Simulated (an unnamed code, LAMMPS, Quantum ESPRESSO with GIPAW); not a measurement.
# 31P and 7Li NMR of a model of phosphate glass

Which local units give which NMR lines? A small periodic model is made and every site computed. The system is a phosphate glass of 33 atoms, P6Li8O19. Measured values for like units in real glasses exist for 31P in Q1 and 31P in Q2; they stand at the end.

## 1. A classical quench

A glass has no crystal structure to start from, so one is made by melting and cooling.

3 P2O5 and 4 Li2O are placed at random in a cube, melted at 2600 K and cooled at 20 K/ps under a pair potential with partial charges, then annealed from 600 K and put through a short minimisation. The parameters are a working set for making starting structures, not a validated force field for this composition.

The input, glass.data:

```
glass

33 atoms
3 atom types

0 7.2048 xlo xhi
0 7.2048 ylo yhi
0 7.2048 zlo zhi

Masses

1 30.974 # P
2 6.940 # Li
3 15.999 # O

Atoms # charge

1 1 3.0000 3.2751 3.0081 6.7496
2 1 3.0000 5.1481 1.4771 1.6424
3 1 3.0000 6.1091 3.0909 7.0779
4 1 3.0000 1.1650 0.3620 0.5388
5 1 3.0000 1.8419 6.3892 2.0579
6 1 3.0000 0.2317 2.0536 4.6266
7 2 0.6000 5.7815 5.9590 1.9700
8 2 0.6000 1.3075 4.3065 5.1381
9 2 0.6000 0.0844 4.6803 2.1381
10 2 0.6000 5.7496 3.5791 4.7868
11 2 0.6000 0.6623 7.1230 4.3449
12 2 0.6000 3.0448 0.5313 4.8252
13 2 0.6000 5.2491 0.5901 3.1911
14 2 0.6000 7.0274 1.3017 2.7352
15 3 -1.2000 3.4365 4.1101 3.1409
16 3 -1.2000 3.6333 1.2588 0.7478
17 3 -1.2000 2.1635 1.4300 2.1941
18 3 -1.2000 5.3789 6.5131 6.6783
19 3 -1.2000 4.0531 5.3575 5.2221
20 3 -1.2000 5.4441 3.0621 2.4047
21 3 -1.2000 2.5395 6.1364 6.4473
22 3 -1.2000 3.8090 5.9147 1.2579
23 3 -1.2000 4.7422 1.8726 5.9985
24 3 -1.2000 5.9402 6.6425 4.4746
[... 6 lines left out ...]
31 3 -1.2000 4.0364 2.2446 3.3557
32 3 -1.2000 4.6146 4.7542 6.7854
33 3 -1.2000 3.5769 6.8614 2.9369
```

The input, in.glass:

```
units metal
atom_style charge
boundary p p p
read_data glass.data
pair_style hybrid/overlay coul/dsf 0.25 8.0 pedone 5.5
pair_coeff * * coul/dsf
pair_coeff 1 1 pedone 0 1 1 20 # P-P
pair_coeff 1 2 pedone 0 1 1 20 # P-Li
pair_coeff 1 3 pedone 0.831326 2.585833 1.80079 1 # P-O
pair_coeff 2 2 pedone 0 1 1 20 # Li-Li
pair_coeff 2 3 pedone 0.001114 3.429506 2.68136 1 # Li-O
pair_coeff 3 3 pedone 0.042395 1.379316 3.618701 22 # O-O
neigh_modify every 1 delay 0 check yes one 4000
minimize 1e-6 1e-6 300 3000
reset_timestep 0
timestep 0.001
velocity all create 2600 6063 mom yes rot yes
thermo_style custom step temp pe press vol density
thermo 5000
fix 1 all nvt temp 2600 2600 0.1
run 20000
unfix 1
timestep 0.002
thermo 4791
dump 1 all custom 11500 quench.dump id type xs ys zs
dump_modify 1 sort id
fix 2 all nvt temp 2600 300 0.1
run 57500
unfix 2
undump 1
thermo 2500
fix 3 all npt temp 600 300 0.1 iso 1.0 1.0 1.0
run 15000
unfix 3
fix 4 all box/relax iso 0.0
minimize 1e-10 1e-8 2000 20000
write_dump all custom final.dump id type xs ys zs modify sort id
```

Command:

```sh
$ lmp -in in.glass -log none -nocite
```

Numbers of over 12 decimals in the logs are rounded to 6 here.

The program printed:

```text
LAMMPS
  orthogonal box = (0 0 0) to (7.2048 7.2048 7.2048)
  33 atoms
   Step          Temp          E_pair         E_mol          TotEng         Press
         0   0             -198.93112      0             -198.93112      380767.49
       158   0             -532.42322      0             -532.42322      31030.584
158 steps with 33 atoms
Minimization stats:
  Stopping criterion = linesearch alpha is zero
  Energy initial, next-to-last, final =
      -198.93112103794  -532.423221497587  -532.423221497587
   Step          Temp          PotEng         Press          Volume        Density
         0   2600          -532.42322      61744.93       373.99499      2.4213335
      5000   2201.8997     -520.11934      44567.352      373.99499      2.4213335
     10000   2467.6738     -521.72169      113005.39      373.99499      2.4213335
     15000   2896.1107     -524.91629      59771.451      373.99499      2.4213335
     20000   2887.2312     -521.27994      155706.45      373.99499      2.4213335
20000 steps with 33 atoms
   Step          Temp          PotEng         Press          Volume        Density
     20000   2887.2312     -521.27994      155706.45      373.99499      2.4213335
     23955   2579.3301     -521.59455      66558.62       373.99499      2.4213335
     28746   2317.4183     -524.31438      4370.0708      373.99499      2.4213335
     33537   2240.1617     -525.23834      76847.929      373.99499      2.4213335
     38328   1883.2521     -525.64652      15733.299      373.99499      2.4213335
     43119   1613.5157     -526.45554      47234.548      373.99499      2.4213335
     47910   1342.8891     -527.13053      95321.592      373.99499      2.4213335
     52701   1285.4925     -527.59161      83809.604      373.99499      2.4213335
     57492   976.19856     -529.33753      56123.473      373.99499      2.4213335
     62283   1196.7778     -530.35562      88894.49       373.99499      2.4213335
     67074   800.0715      -530.30159      57293.283      373.99499      2.4213335
     71865   684.05433     -532.29421      37879.335      373.99499      2.4213335
     76656   406.0578      -532.30339      32221.862      373.99499      2.4213335
     77500   361.17546     -532.60923      30959.829      373.99499      2.4213335
57500 steps with 33 atoms
   Step          Temp          PotEng         Press          Volume        Density
     77500   361.17546     -532.60923      30959.829      373.99499      2.4213335
     80000   565.53892     -531.48297      19012.889      422.15786      2.14509
     82500   566.4142      -531.33419     -29284.311      421.06186      2.1506735
     85000   378.60367     -531.62855     -9482.407       426.53686      2.1230676
     87500   356.25218     -532.47104     -5477.86        413.82754      2.1882705
     90000   332.50159     -531.94397     -7466.1848      417.84995      2.1672053
     92500   269.42376     -532.67949      4206.9928      412.64481      2.1945426
15000 steps with 33 atoms
WARNING: Energy due to 1 extra global DOFs will be included in minimizer energies
   Step          Temp          PotEng         Press          Volume        Density
     92500   269.42376     -532.67949      4206.9928      412.64481      2.1945426
     92519   269.42376     -533.05615      3213.6336      412.67296      2.1943929
19 steps with 33 atoms
Minimization stats:
  Stopping criterion = energy tolerance
  Energy initial, next-to-last, final =
     -532.679485707805  -533.056147715751  -533.056147762387
```

## 2. Relaxation by DFT

NMR parameters follow bond lengths and angles closely, so the start is relaxed by DFT first. Cell and atoms are free.

This step: DFT, PBE, plane waves, PAW, scalar-relativistic, relaxation; PAW set soft_1 (unnamed code).

The input, input.yaml:

```yaml
crystal:
  lattice:
    - [7.4450680373, 0.0, 0.0]
    - [0.0, 7.4450680373, 0.0]
    - [0.0, 0.0, 7.4450680373]
  atoms:
    - { symbol: P, position: [0.638392, 0.701216, 0.770067] }
    - { symbol: P, position: [0.259628, 0.430405, 0.080323] }
    - { symbol: P, position: [0.87206, 0.287998, 0.144683] }
    - { symbol: P, position: [0.917041, 0.921543, 0.328686] }
    - { symbol: P, position: [0.470069, 0.017099, 0.551029] }
    - { symbol: P, position: [0.084076, 0.094965, 0.676753] }
    - { symbol: Li, position: [0.307478, 0.779846, 0.23443] }
    - { symbol: Li, position: [0.059775, 0.552833, 0.731077] }
    - { symbol: Li, position: [0.613477, 0.623389, 0.209162] }
    - { symbol: Li, position: [0.460172, 0.053644, 0.10206] }
    - { symbol: Li, position: [0.790973, 0.351861, 0.560832] }
    - { symbol: Li, position: [0.557894, 0.29674, 0.821639] }
    - { symbol: Li, position: [0.032999, 0.778714, 0.955379] }
    - { symbol: Li, position: [0.512758, 0.422282, 0.441687] }
    - { symbol: O, position: [0.745469, 0.822751, 0.354954] }
    - { symbol: O, position: [0.365322, 0.268351, 0.01571] }
    - { symbol: O, position: [0.875512, 0.096704, 0.225369] }
    - { symbol: O, position: [0.048939, 0.290502, 0.640567] }
    - { symbol: O, position: [0.570654, 0.533639, 0.677949] }
    - { symbol: O, position: [0.842415, 0.69978, 0.77139] }
    - { symbol: O, position: [0.049307, 0.808655, 0.229725] }
    - { symbol: O, position: [0.552447, 0.860023, 0.66016] }
    - { symbol: O, position: [0.036228, 0.022669, 0.856911] }
    - { symbol: O, position: [0.287848, 0.057031, 0.64944] }
    - { symbol: O, position: [0.001863, 0.989242, 0.511172] }
    - { symbol: O, position: [0.599299, 0.17059, 0.568391] }
    - { symbol: O, position: [0.565955, 0.722095, 0.959265] }
    - { symbol: O, position: [0.06782, 0.357335, 0.134229] }
    - { symbol: O, position: [0.783205, 0.299163, 0.966503] }
    - { symbol: O, position: [0.770434, 0.402408, 0.276955] }
    - { symbol: O, position: [0.350586, 0.509732, 0.244662] }
    - { symbol: O, position: [0.218672, 0.564597, 0.933597] }
    - { symbol: O, position: [0.40528, 0.998744, 0.359134] }
  symmetry: { detect: false }
kpoints:
  mp_grid: { grid: [2, 2, 2] }
scf:
  occupations: { method: fermi_dirac, width: 0.05 }
hamiltonian:
  xc: pbe
  pseudopotentials: { kind: paw, paw: { folder: soft_1 } }
output:
  forces: true
  stress: true
relax:
  f_tol: 0.04
  max_steps: 100
  escape_saddle: false
  cell: { stress_tol: 0.4, fix: [] }
```

Command:

```sh
$ dft run input.yaml --threads 4 --pin off --max-ram 14336MiB --backend cpu --events-out ev --progress --plain --runs-dir out
```

The program printed:

```text
Engine: dft, aarch64-unknown-linux-gnu
Pseudopotentials: kind: paw
Pseudopotential: P, paw, valence charge 5, recommended cutoff 420 eV (normal), soft_1/P.paw
Pseudopotential: Li, paw, valence charge 3, recommended cutoff 420 eV (normal), soft_1/Li.paw
Pseudopotential: O, paw, valence charge 6, recommended cutoff 420 eV (normal), soft_1/O.paw
Functional definition: PBE
  parameter kappa = 0.804
  parameter beta = 0.066725
  exchange = pbe_x(kappa = kappa, mu = beta*pi^2/3)
  correlation = pbe_c(beta = beta)
Crystal: 33 atoms, lattice volume = 412.673 Å³
Basis set: ecut = 420 eV, 8121 PW (Γ), exchange–correlation on 100×100×100 points (8 copies of the dense FFT grid, shifted against one another)
Bands: 117, of which v1, the nominal top of the filled ones, is band 84 counted from 1 (83 counted from 0)
Symmetry: 1 space group operations
k-points: 8
Non-local potential: P, projectors of the file, l = 0: 2, l = 1: 2, l = 2: 1
Non-local potential: Li, projectors of the file, l = 0: 3, l = 1: 2, l = 2: 1
Non-local potential: O, projectors of the file, l = 0: 2, l = 1: 2, l = 2: 1
PAW form: soft (Blöchl's): semilocal exchange-correlation on the pseudo side does not see the compensation charge
PAW one-centre angular grid: P, 110 points (default); XC on 64 Gauss nodes
PAW one-centre angular grid: Li, 110 points (default); XC on 96 Gauss nodes
PAW one-centre angular grid: O, 110 points (default); XC on 64 Gauss nodes
Initial density: superposition of atomic densities (chi_scale 0.1, normalization cell, long waves kept (reshape's long-wave potential 0.34 eV rms))
Initial wavefunctions: pseudopotential atomic-orbital guess
Functional: x = pbe(κ = 0.804, μ = 0.219515), c = pbe(β = 0.066725)
SCF iter   1: F=—  HF=-16993.647962 eV  |F-HF|=—  |Δ(HF+E_count)|=         —  Δρ=1.17e-1  dr2=6.04e1  ethr=3.10e-3  ⟨swp⟩=6.2  Hψ=4487  notcnv=0  defer=143
preconditioner: auto → Resta (q_TF=auto, 2.349 Å⁻¹)  ε∞=2.8  [insulator: Δε(μ)=5.019 eV  Ē_g=16.945 eV  σ=0.050 eV  W_gap=1.00  n_scr=80 (ndim 8)  ℏωp=22.5 eV  f_vac=0.029  D(μ)=0.00/eV (n_scr^D=0)  ε∞_Penn≈2.8]
SCF iter   2: F=—  HF=-16977.688232 eV  |F-HF|=—  |Δ(HF+E_count)|=    1.60e1  Δρ=4.37e-2  dr2=5.49e0  ethr=3.10e-3  ⟨swp⟩=5.0  Hψ=2190  notcnv=0  defer=225
SCF iter   3: F=—  HF=-16976.659177 eV  |F-HF|=—  |Δ(HF+E_count)|=    1.03e0  Δρ=1.99e-2  dr2=1.76e0  ethr=3.10e-3  ⟨swp⟩=3.1  Hψ=1153  notcnv=0  defer=217
SCF iter   4: F=—  HF=-16976.416905 eV  |F-HF|=—  |Δ(HF+E_count)|=   2.42e-1  Δρ=6.61e-3  dr2=1.51e-1  ethr=1.05e-3  ⟨swp⟩=5.1  Hψ=1431  notcnv=0  defer=215
SCF iter   5: F=—  HF=-16976.403161 eV  |F-HF|=—  |Δ(HF+E_count)|=   1.37e-2  Δρ=2.28e-3  dr2=1.90e-2  ethr=8.99e-5  ⟨swp⟩=3.5  Hψ=1719  notcnv=0  defer=214
SCF iter   6: F=—  HF=-16976.416356 eV  |F-HF|=—  |Δ(HF+E_count)|=   1.32e-2  Δρ=9.55e-4  dr2=3.62e-3  ethr=1.13e-5  ⟨swp⟩=2.5  Hψ=1356  notcnv=0  defer=214
SCF iter   7: F=—  HF=-16976.417680 eV  |F-HF|=—  |Δ(HF+E_count)|=   1.32e-3  Δρ=4.38e-4  dr2=6.88e-4  ethr=2.15e-6  ⟨swp⟩=2.8  Hψ=1401  notcnv=0  defer=214
SCF iter   8: F=—  HF=-16976.417904 eV  |F-HF|=—  |Δ(HF+E_count)|=   2.24e-4  Δρ=9.19e-5  dr2=4.47e-5  ethr=4.10e-7  ⟨swp⟩=2.8  Hψ=1259  notcnv=0  defer=214
SCF iter   9: F=—  HF=-16976.417326 eV  |F-HF|=—  |Δ(HF+E_count)|=   5.78e-4  Δρ=7.55e-5  dr2=1.81e-5  ethr=2.66e-8  ⟨swp⟩=2.5  Hψ=1635  notcnv=0  defer=214
SCF iter  10: F=—  HF=-16976.417325 eV  |F-HF|=—  |Δ(HF+E_count)|=   7.20e-7  Δρ=1.62e-5  dr2=1.14e-6  ethr=1.08e-8  ⟨swp⟩=2.1  Hψ=1283  notcnv=0  defer=214
SCF iter  11: F=—  HF=-16976.417326 eV  |F-HF|=—  |Δ(HF+E_count)|=   7.89e-7  Δρ=9.60e-6  dr2=3.22e-7  ethr=6.77e-10  ⟨swp⟩=2.9  Hψ=1475  notcnv=0  defer=214
SCF iter  12: F=-16976.417326 eV  HF=-16976.417326 eV  |F-HF|=2.14e-8  |Δ(HF+E_count)|=   7.18e-8  Δρ=3.23e-6  dr2=3.66e-8  ethr=5.95e-11  ⟨swp⟩=5.6  Hψ=3189  notcnv=0
[...]
Harris-Foulkes:  -16980.334835 eV  (|F-HF|=2.86e-9)
Internal energy: -16980.334835 eV  (E = F + TS)
E sigma→0 (E₀):  -16980.334835 eV
Fermi energy:    4.394998 eV
--- Per-component energies (eV) ---
  E_band       = -1482.360724
  E_kinetic    = 3841.190470
  E_local      = -11637.057315  (includes V_loc(G=0)·N_el)
  E_nonlocal   = 1015.403168
  E_hartree    = 4269.651421
  E_xc         = -1889.802089
  E_vxc        = -2220.361404  (∫ρ·V_xc dr)
  E_paw        = -6640.959436  (= ΣΔE_a)
  E_vpaw       = -1020.856736  (= ΣTr[D̂ρ^β])
  E_aug_tail   = 0.016943  (compensation charges beyond the density's cutoff)
  E_ewald      = -5938.777997
  E_smearing   = -0.000000  (= −TS)
  E_closure    = 0.000000  (closes the sum)
  Σ components = -16980.334835   (vs F -16980.334835, Δ=0.00e0)
--- Forces (eV/Å), atoms counted from 1 ---
  atom   1  P     -0.00937809     0.00001506    -0.01016060
  atom   2  P     -0.00378217    -0.00905041     0.01358041
  atom   3  P      0.00836458     0.00183811     0.00017037
  atom   4  P      0.00747273    -0.00066068    -0.01815138
  atom   5  P      0.00391568     0.01612941    -0.00904875
  atom   6  P      0.00823079     0.00902992     0.01775153
  atom   7  Li    -0.00328187    -0.00109995     0.00181009
  atom   8  Li    -0.00460296    -0.00647999     0.00322208
  atom   9  Li    -0.00582789    -0.00496109     0.00597800
  atom  10  Li    -0.00092100     0.00145420    -0.00163186
  atom  11  Li    -0.00828860    -0.00084206     0.00227210
  atom  12  Li    -0.00144187     0.00218110    -0.00209276
  atom  13  Li     0.00006311     0.00260222    -0.00034651
  atom  14  Li    -0.00412410     0.00381805     0.00186582
[...]
atom  29  O     -0.00756808     0.00240417     0.00092942
  atom  30  O      0.00106947     0.00694764     0.00035027
  atom  31  O     -0.00559421     0.00585601    -0.00140351
  atom  32  O      0.00179956     0.00564344     0.00037024
  atom  33  O      0.00599650    -0.00341804    -0.00471518
  max |Σ_I F_I| component: 3.89e-5 eV/Å
--- Stress (GPa, compression-positive) ---
        0.055639       0.069420      -0.062618
        0.069404       0.028415      -0.001537
       -0.062620      -0.001512       0.009117
  P = ⅓ Tr σ = 0.0311 GPa (0.311 kbar)
--- Relaxed structure (40 steps of the walk, 35 accepted, 2 SCFs on fresh bases) ---
  F+E_penalty+E_count = -16980.33483523 eV   max|allowed force component| = 1.815e-2 eV/Å   (the final SCF, on the basis selected at the relaxed cell)
  cell:  # Å, volume = 418.1456 Å³
    - [7.723234, 0.392533, -0.521564]
    - [0.392533, 7.379565, -0.00652709]
    - [-0.521564, -0.00652709, 7.391811]
  atoms:
    - { symbol: P, position: [0.617769, 0.722460, 0.795129] }
    - { symbol: P, position: [0.259219, 0.408999, 0.094162] }
    - { symbol: P, position: [0.905835, 0.312459, 0.158138] }
    - { symbol: P, position: [0.933963, 0.922882, 0.315185] }
    - { symbol: P, position: [0.469087, 0.041693, 0.511634] }
    - { symbol: P, position: [0.125278, 0.076904, 0.656299] }
    - { symbol: Li, position: [0.266277, 0.758522, 0.286319] }
    - { symbol: Li, position: [-0.053676, 0.451261, 0.802638] }
    - { symbol: Li, position: [0.676477, 0.675542, 0.205225] }
    - { symbol: Li, position: [0.392632, -0.000476985, 0.028724] }
    - { symbol: Li, position: [0.785420, 0.290728, 0.471260] }
    - { symbol: Li, position: [0.565120, 0.353087, 0.882937] }
    - { symbol: Li, position: [0.032838, 0.779272, 0.918136] }
    - { symbol: Li, position: [0.428332, 0.431761, 0.502165] }
    - { symbol: O, position: [0.779841, 0.839345, 0.361272] }
    - { symbol: O, position: [0.394709, 0.268754, 0.026452] }
    - { symbol: O, position: [0.867179, 0.133666, 0.267244] }
    - { symbol: O, position: [-0.00979998, 0.239662, 0.641983] }
    - { symbol: O, position: [0.527594, 0.563081, 0.703128] }
    - { symbol: O, position: [0.815470, 0.695459, 0.798239] }
    - { symbol: O, position: [0.040322, 0.843652, 0.173284] }
    - { symbol: O, position: [0.549912, 0.910402, 0.673982] }
    - { symbol: O, position: [0.173624, -0.027722, 0.832265] }
    - { symbol: O, position: [0.297138, 0.148555, 0.590201] }
    - { symbol: O, position: [0.073827, 0.929554, 0.500134] }
    - { symbol: O, position: [0.576457, 0.200679, 0.506258] }
    - { symbol: O, position: [0.557344, 0.773346, 0.979306] }
    - { symbol: O, position: [0.114333, 0.284705, 0.173790] }
    - { symbol: O, position: [0.818281, 0.310853, 0.963615] }
    - { symbol: O, position: [0.834573, 0.461066, 0.277228] }
    - { symbol: O, position: [0.335917, 0.512004, 0.262844] }
    - { symbol: O, position: [0.152150, 0.530314, 0.945971] }
    - { symbol: O, position: [0.410605, 0.944080, 0.338741] }
[key lines of the parts left out:]
SCF converged after 4 iterations
Free energy (F): -16980.334835 eV
```

It took 4.6 min on 4 threads of Arm Neoverse V1, shared host; peak memory 1.3 GiB; 18 min of CPU time.

The steps of the relaxation (22 of 42):

| step | energy less that of the first step (eV) | largest force component (eV/Å) | pressure (GPa) | volume (Å³) |
| --- | --- | --- | --- | --- |
| 1 | 0.0000 | 2.4075 | 3.21 | 412.67 |
| 3 | -2.3604 | 0.7664 | -0.08 | 406.74 |
| 5 | -2.7842 | 0.3453 | -0.17 | 413.29 |
| 7 | -2.9937 | 0.2216 | -0.10 | 415.01 |
| 9 | -3.1459 | 0.2326 | 0.09 | 413.77 |
| 11 | -3.3046 | 0.3245 | -0.19 | 414.37 |
| 13 | -3.4120 | 0.2254 | 0.02 | 412.84 |
| 15 | -3.4396 | 0.7291 | 0.28 | 413.19 |
| 17 | -3.4964 | 0.1565 | -0.17 | 415.45 |
| 19 | -3.5328 | 0.2776 | 0.28 | 416.04 |
| 21 | -3.5591 | 0.1847 | -0.09 | 415.47 |
| 22 | -3.5789 | 0.1692 | -0.01 | 414.37 |
| 24 | -3.6384 | 0.2339 | -0.28 | 415.01 |
| 26 | -3.7151 | 0.3525 | 0.18 | 409.92 |
| 28 | -3.7424 | 0.2603 | 0.33 | 413.99 |
| 30 | -3.7737 | 0.1855 | -0.28 | 414.39 |
| 32 | -3.7858 | 0.0797 | -0.01 | 413.26 |
| 34 | -3.7892 | 0.0418 | 0.01 | 412.52 |
| 36 | -3.7894 | 0.0212 | 0.00 | 412.82 |
| 38 | -3.9007 | 0.0471 | 0.27 | 414.24 |
| 40 | -3.8930 | 0.2188 | -0.23 | 419.74 |
| 42* | -3.9175 | 0.0181 | 0.03 | 418.15 |

Relaxation steps marked * repeat the geometry before them on a plane-wave basis chosen anew for their cell, so energy and pressure can jump there. Other such steps can lie between the rows shown. Relaxation steps 27, 31, 33, 35, 40 were tried and not accepted.

| cell as run | before | after | change |
| --- | --- | --- | --- |
| a (Å) | 7.445 | 7.751 | +4.1 % |
| b (Å) | 7.445 | 7.390 | -0.7 % |
| c (Å) | 7.445 | 7.410 | -0.5 % |
| α (°) | 90.00 | 90.32 | +0.4 % |
| β (°) | 90.00 | 97.89 | +8.8 % |
| γ (°) | 90.00 | 84.06 | -6.6 % |
| volume (Å³/atom) | 12.51 | 12.67 | +1.3 % |

The atoms that moved most (Å, as changes of fractional coordinates times the final cell):

| atom | dx | dy | dz | length |
| --- | --- | --- | --- | --- |
| Li8 | -0.953 | -0.795 | 0.589 | 1.374 |
| O23 | 1.054 | -0.318 | -0.254 | 1.130 |
| Li14 | -0.680 | 0.036 | 0.491 | 0.839 |
| Li10 | -0.505 | -0.425 | -0.507 | 0.832 |
| O24 | 0.139 | 0.679 | -0.443 | 0.823 |
| Li11 | -0.020 | -0.453 | -0.659 | 0.800 |
| O30 | 0.518 | 0.458 | -0.032 | 0.692 |
| O25 | 0.538 | -0.412 | -0.119 | 0.688 |

Final coordinates:

```xyz
33
Lattice="7.7232 0.3925 -0.5216 0.3925 7.3796 -0.0065 -0.5216 -0.0065 7.3918" Properties=species:S:1:pos:R:3 pbc="T T T"
P     4.6401    5.5687    5.5505
P     2.1134    3.1194    0.5582
P     7.0361    2.6603    0.6944
P     7.4111    7.1750    1.8366
P     3.3724    0.4885    3.5370
P     0.6554    0.6124    4.7854
Li    2.2049    5.7002    1.9726
Li   -0.6560    3.3038    5.9580
Li    5.3827    5.2494    1.1597
Li    3.0172    0.1504    0.0075
Li    5.9343    2.4507    3.0719
Li    4.0426    2.8217    6.2295
Li    0.0806    5.7576    6.7645
Li    3.2157    3.3511    3.4857
O     6.1639    6.4978    2.2582
O     3.1401    2.1381   -0.0121
O     6.6105    1.3251    1.5223
O    -0.3164    1.7606    4.7490
O     3.9290    4.3578    4.9185
O     6.1547    5.4471    5.4706
O     0.5522    6.2405    1.2543
O     4.2529    6.9298    4.6892
O     0.8960   -0.1419    6.0616
O     2.0454    1.2091    4.2067
O     0.6742    6.8854    3.6523
O     4.2668    1.7039    3.4402
O     4.0973    5.9193    6.9431
O     0.9041    2.1447    1.2231
O     5.9392    2.6089    6.6940
O     6.4820    3.7283    1.6109
O     2.6583    3.9085    1.7643
O     0.8899    3.9670    6.9096
O     3.3651    7.1259    2.2836
```

(Continued in part 2 of 3.)

[Banner, clock, file and message-heading lines were taken out of the pw.x and gipaw.x logs.]

[Logs are printed without paths, hosts, clocks, repeated set-up lines and the standing remarks that a program may print on its own settings, such as how far it seeks lower states.]

[Hosts, paths, dates, database ids (printed as entryN), source tags and the programs' standing remarks are cut or masked in the printed files.]

[Where a shifted k mesh is named, it is that of the shielding runs; field gradients and relaxations by the unnamed code can have run on the unshifted mesh.]

[This study's Quantum ESPRESSO runs used a patched development version (8.0dev).]
